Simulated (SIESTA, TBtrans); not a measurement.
# Green-function transport: 1,3-propanedithiolate between adatoms on two Ag(111) faces, 3 x 3 cell

Which level of theory is enough for the transmission of 1,3-propanedithiolate between adatoms on two Ag(111) faces, 3 x 3 cell? The current runs along the third cell vector; the first and last atoms are layers of the leads.

Main program and level: SIESTA 5.4.2 and TBtrans 5.4.2; PBE, numerical atomic orbitals (DZP), PseudoDojo norm-conserving files converted to PSML; other levels are named step by step, in the first sound run; inputs show where later runs differ.

**1. Starting point**

The cell holds 85 atoms: 74 Ag, 2 S, 6 H and 3 C. Its edges and angles: a = 8.803 Å, b = 8.803 Å, c = 28.817 Å, α = 90.0°, β = 90.0°, γ = 60.0°. Regions: left electrode layer, 27 atoms (27 Ag); scattering region, 31 atoms (20 Ag, 2 S, 6 H and 3 C); right electrode layer, 27 atoms (27 Ag). The structure's axis is c.

As a file:

```xyz
85
Lattice="8.8035 0.0000 0.0000 4.4017 7.6240 0.0000 0.0000 0.0000 28.8173" Properties=species:S:1:pos:R:3 pbc="T T T"
Ag    0.0000    0.0000    1.1980
Ag    1.4672    2.5413    1.1980
Ag    2.9345    5.0827    1.1980
Ag    2.9345    0.0000    1.1980
Ag    4.4017    2.5413    1.1980
Ag    5.8690    5.0827    1.1980
Ag    5.8690    0.0000    1.1980
Ag    7.3362    2.5413    1.1980
Ag    8.8035    5.0827    1.1980
Ag    1.4672    0.8471    3.5940
Ag    2.9345    3.3885    3.5940
Ag    4.4017    5.9298    3.5940
Ag    4.4017    0.8471    3.5940
Ag    5.8690    3.3885    3.5940
Ag    7.3362    5.9298    3.5940
Ag    7.3362    0.8471    3.5940
Ag    8.8035    3.3885    3.5940
Ag   10.2707    5.9298    3.5940
Ag    2.9345    1.6942    5.9900
Ag    4.4017    4.2356    5.9900
Ag    5.8690    6.7769    5.9900
Ag    5.8690    1.6942    5.9900
Ag    7.3362    4.2356    5.9900
Ag    8.8035    6.7769    5.9900
Ag    8.8035    1.6942    5.9900
Ag   10.2707    4.2356    5.9900
Ag   11.7380    6.7769    5.9900
Ag    4.4017    2.5413    8.1464
S     6.2241    1.3616    9.2603
H     7.2239    2.9658   10.7356
H     8.1079    1.4305   10.7394
C     7.1088    1.8774   10.7596
H     5.3490    1.8891   12.0126
C     6.3521    1.4433   12.0126
H     6.2312    0.3522   12.0126
C     7.1088    1.8774   13.2657
H     8.1079    1.4305   13.2859
H     7.2239    2.9658   13.2896
S     6.2241    1.3616   14.7650
Ag    4.4017    2.5413   15.8789
Ag    1.4672    0.8471   18.0353
Ag    2.9345    3.3885   18.0353
Ag    4.4017    5.9298   18.0353
Ag    4.4017    0.8471   18.0353
Ag    5.8690    3.3885   18.0353
Ag    7.3362    5.9298   18.0353
Ag    7.3362    0.8471   18.0353
Ag    8.8035    3.3885   18.0353
Ag   10.2707    5.9298   18.0353
Ag    2.9345    1.6942   20.4313
Ag    4.4017    4.2356   20.4313
Ag    5.8690    6.7769   20.4313
Ag    5.8690    1.6942   20.4313
Ag    7.3362    4.2356   20.4313
Ag    8.8035    6.7769   20.4313
Ag    8.8035    1.6942   20.4313
Ag   10.2707    4.2356   20.4313
Ag   11.7380    6.7769   20.4313
Ag    0.0000    0.0000   22.8273
Ag    1.4672    2.5413   22.8273
Ag    2.9345    5.0827   22.8273
Ag    2.9345    0.0000   22.8273
Ag    4.4017    2.5413   22.8273
Ag    5.8690    5.0827   22.8273
Ag    5.8690    0.0000   22.8273
Ag    7.3362    2.5413   22.8273
Ag    8.8035    5.0827   22.8273
Ag    1.4672    0.8471   25.2233
Ag    2.9345    3.3885   25.2233
Ag    4.4017    5.9298   25.2233
Ag    4.4017    0.8471   25.2233
Ag    5.8690    3.3885   25.2233
Ag    7.3362    5.9298   25.2233
Ag    7.3362    0.8471   25.2233
Ag    8.8035    3.3885   25.2233
Ag   10.2707    5.9298   25.2233
Ag    2.9345    1.6942   27.6193
Ag    4.4017    4.2356   27.6193
Ag    5.8690    6.7769   27.6193
Ag    5.8690    1.6942   27.6193
Ag    7.3362    4.2356   27.6193
Ag    8.8035    6.7769   27.6193
Ag    8.8035    1.6942   27.6193
Ag   10.2707    4.2356   27.6193
Ag   11.7380    6.7769   27.6193
```

**2. One principal layer of the lead**

The half-infinite leads enter through self-energies, which come from the Hamiltonian of one bulk principal layer. This run also gives the lead's Fermi level, to which the junction is matched.

Contents of ELEC.fdf:

```
SystemLabel ELEC
NumberOfAtoms 27
NumberOfSpecies 4
%block ChemicalSpeciesLabel
  1 47 Ag
  2 16 S
  3 1 H
  4 6 C
%endblock ChemicalSpeciesLabel
LatticeConstant 1.0 Ang
%block LatticeVectors
  8.803479 0.000000 0.000000
  4.401740 7.624037 0.000000
  0.000000 0.000000 7.188011
%endblock LatticeVectors
AtomicCoordinatesFormat Ang
%block AtomicCoordinatesAndAtomicSpecies
  0.000000 0.000000 1.198002 1
  1.467247 2.541346 1.198002 1
  2.934493 5.082691 1.198002 1
  2.934493 0.000000 1.198002 1
  4.401740 2.541346 1.198002 1
  5.868986 5.082691 1.198002 1
  5.868986 0.000000 1.198002 1
  7.336233 2.541346 1.198002 1
  8.803479 5.082691 1.198002 1
  1.467247 0.847115 3.594005 1
  2.934493 3.388461 3.594005 1
  4.401740 5.929806 3.594005 1
  4.401740 0.847115 3.594005 1
  5.868986 3.388461 3.594005 1
  7.336233 5.929806 3.594005 1
  7.336233 0.847115 3.594005 1
  8.803479 3.388461 3.594005 1
  10.270726 5.929806 3.594005 1
  2.934493 1.694230 5.990009 1
  4.401740 4.235576 5.990009 1
  5.868986 6.776922 5.990009 1
  5.868986 1.694230 5.990009 1
  7.336233 4.235576 5.990009 1
  8.803479 6.776922 5.990009 1
  8.803479 1.694230 5.990009 1
  10.270726 4.235576 5.990009 1
  11.737973 6.776922 5.990009 1
%endblock AtomicCoordinatesAndAtomicSpecies
XC.Functional GGA
XC.Authors PBE
PAO.BasisSize DZP
PAO.EnergyShift 0.01 Ry
PAO.SplitNorm 0.15
Mesh.Cutoff 300 Ry
ElectronicTemperature 300 K
Spin non-polarized
MaxSCFIterations 200
SCF.MustConverge true
SCF.DM.Tolerance 0.0001
SCF.H.Tolerance 0.001 eV
SCF.Mixer.Method Pulay
SCF.Mixer.Weight 0.05
SCF.Mixer.History 10
WriteMullikenPop 1
%block kgrid.MonkhorstPack
  4 0 0 0.0
  0 4 0 0.0
  0 0 14 0.0
%endblock kgrid.MonkhorstPack
Diag.ParallelOverK true
TS.HS.Save true
TS.DE.Save true
```

Launch:

```
$ OMP_NUM_THREADS=1 mpirun -n 8 siesta ELEC.fdf > dzp.lead.out
```

The program printed:

```text
[set-up: chosen lines alone; mixer, timer, moment and ruler lines and repeats of a warning are left out throughout]
                           *  WELCOME TO SIESTA  *
reinit: Reading from file ELEC.fdf
reinit: System Label: ELEC
Semicore shell(s) with  8 electrons included in the valence for Ag
%block PAO.Basis                 # Define Basis set
# WARNING: This information might be incomplete!
Ag                    5                    # Species label, number of l-shells
 n=4   0   1                         # n, l, Nzeta
   2.481
   1.000
 n=5   0   2                         # n, l, Nzeta
   6.899      5.057
   1.000      1.000
 n=4   1   1                         # n, l, Nzeta
   2.799
   1.000
 n=5   1   1                         # n, l, Nzeta
   6.899
   1.000
 n=4   2   2                         # n, l, Nzeta
   4.369      2.859
   1.000      1.000
S                     2                    # Species label, number of l-shells
 n=3   0   2                         # n, l, Nzeta
   4.449      3.085
   1.000      1.000
 n=3   1   2 P   1                   # n, l, Nzeta, Polarization, NzetaPol
   5.501      3.851
   1.000      1.000
H                     1                    # Species label, number of l-shells
 n=1   0   2 P   1                   # n, l, Nzeta, Polarization, NzetaPol
   5.233      3.529
   1.000      1.000
C                     2                    # Species label, number of l-shells
 n=2   0   2                         # n, l, Nzeta
   4.484      3.048
   1.000      1.000
 n=2   1   2 P   1                   # n, l, Nzeta, Polarization, NzetaPol
   5.436      3.692
   1.000      1.000
%endblock PAO.Basis
siesta: System type = bulk
initatomlists: Number of atoms, orbitals, and projectors:     27   513   486
redata: Spin configuration                          = none
redata: Mesh Cutoff                                 =   300.0000 Ry
redata: Max. number of SCF Iter                     =      200
Total number of electrons:   513.000000
siesta: k-grid: Number of k-points = 124
Attempting to read DM from file... Failed...
InitMesh: MESH = 80 x 80 x 80 = 512000
InitMesh: Mesh cutoff (required, used) =   300.000   304.307 Ry
[...]
iscf     Eharris(eV)        E_KS(eV)     FreeEng(eV)     dDmax    Ef(eV) dHmax(eV)
   scf:    1  -113490.565875  -113745.618440  -113745.649435  1.348022 -0.297098 13.178174
   scf:    2  -113805.697556  -113776.402148  -113776.429176  0.179112 -0.591926 11.364503
   scf:    3  -113899.575202  -113862.555755  -113862.575994  0.856487 -1.971207  0.553340
   scf:    4  -113860.385913  -113861.917160  -113861.936144  0.086342 -2.135442  0.998145
   scf:    5  -113863.091012  -113862.679630  -113862.700105  0.110017 -2.174027  0.153394
   scf:    6  -113862.673597  -113862.686042  -113862.706696  0.010924 -2.133110  0.087579
   scf:    7  -113862.690194  -113862.688203  -113862.708831  0.001418 -2.135108  0.066568
   scf:    8  -113862.689049  -113862.688631  -113862.709251  0.000418 -2.135389  0.061892
   scf:    9  -113862.692566  -113862.691309  -113862.711844  0.004404 -2.140502  0.002540
mix: Pulay -- inversion failed, > SVD [rank/size] 3 / 8
   scf:   10  -113862.691317  -113862.691313  -113862.711847  0.000055 -2.140695  0.001316
   scf:   11  -113862.691314  -113862.691314  -113862.711848  0.000016 -2.140700  0.001166
   scf:   12  -113862.691315  -113862.691314  -113862.711848  0.000016 -2.140686  0.001101
   scf:   13  -113862.691320  -113862.691317  -113862.711849  0.000111 -2.140726  0.000035
   scf:   14  -113862.691317  -113862.691317  -113862.711849  0.000001 -2.140726  0.000032
SCF Convergence by DM+H criterion
max |DM_out - DM_in|         :     0.0000005813
max |H_out - H_in|      (eV) :     0.0000322495
SCF cycle converged after 14 iterations
[...]
siesta: E_KS(eV) =          -113862.6913
[...]
Max    0.004769    constrained
[...]
siesta: Final energy (eV):
siesta:  Band Struct. =  -16264.603483
siesta:       Kinetic =   38908.232944
siesta:       Hartree =   26826.377170
siesta:         Edftu =       0.000000
siesta:       Eso     =       0.000000
siesta:    Ext. field =       0.000000
siesta:         Exch. =  -16076.765869
siesta:         Corr. =    -930.700429
siesta:     Bulk bias =       0.000000
siesta:   Exch.-corr. =  -17007.466298
siesta:  Ion-electron =  -94591.331994
siesta:       Ion-ion =  -67998.503140
siesta:       Ekinion =       0.000000
siesta: D3 dispersion =       0.000000
siesta:         Total = -113862.691317
siesta:         Fermi =      -2.140726
[...]
WARNING: BASIS_ENTHALPY and BASIS_HARRIS_ENTHALPY files are deprecated. They will be removed in future releases.
[...]
Mulliken Atomic Populations:
Atom #   charge [q] valence [e]  Species
     1    -0.000018   19.000018  Ag
     2    -0.000019   19.000019  Ag
     3    -0.000019   19.000019  Ag
     4    -0.000019   19.000019  Ag
     5     0.000092   18.999908  Ag
     6    -0.000019   19.000019  Ag
     7    -0.000019   19.000019  Ag
     8    -0.000019   19.000019  Ag
     9     0.000123   18.999877  Ag
    10    -0.000256   19.000256  Ag
    11     0.000174   18.999826  Ag
    12    -0.000256   19.000256  Ag
    13     0.000174   18.999826  Ag
    14     0.000174   18.999826  Ag
    15     0.000075   18.999925  Ag
    16    -0.000256   19.000256  Ag
    17     0.000075   18.999925  Ag
    18     0.000075   18.999925  Ag
    19     0.000029   18.999971  Ag
    20     0.000029   18.999971  Ag
    21    -0.000067   19.000067  Ag
    22     0.000029   18.999971  Ag
    23     0.000018   18.999982  Ag
    24     0.000018   18.999982  Ag
    25    -0.000067   19.000067  Ag
    26     0.000018   18.999982  Ag
    27    -0.000067   19.000067  Ag
--------------------
 Total     0.000000
[...]
Job completed
Job completed
```

It took 2.3 min on 8 MPI ranks of Arm Neoverse V2, shared host; peak memory 2.1 GiB.

This step gave:

| Item | Value |
| --- | --- |
| free energy | -113862.7118 eV |
| Fermi energy | -2.141 eV |
| orbitals | 513 |
| largest coupling past the next principal layer | 0 eV |

SIESTA lists orbital radii in bohr. The longest on the lead's atoms, 6.90 bohr, is 3.65 Å, so two such orbitals overlap up to 7.30 Å; the nearest atoms of layers two apart are 9.73 Å apart. The projectors of the pseudopotentials let the Hamiltonian reach a little farther than the overlap.

The open system couples each principal layer to its neighbours alone. The stored Hamiltonian has no element past the next layer.

(Continued in part 2 of 3.)

[Logs are printed without paths, hosts, clocks, repeated set-up lines and the standing remarks that a program may print on its own settings, such as how far it seeks lower states.]

[Hosts, paths, dates, database ids (printed as entryN), source tags and the programs' standing remarks are cut or masked in the printed files.]

[The hand estimate by Mott's formula is printed only where it lies within 25 % of the full integral.]
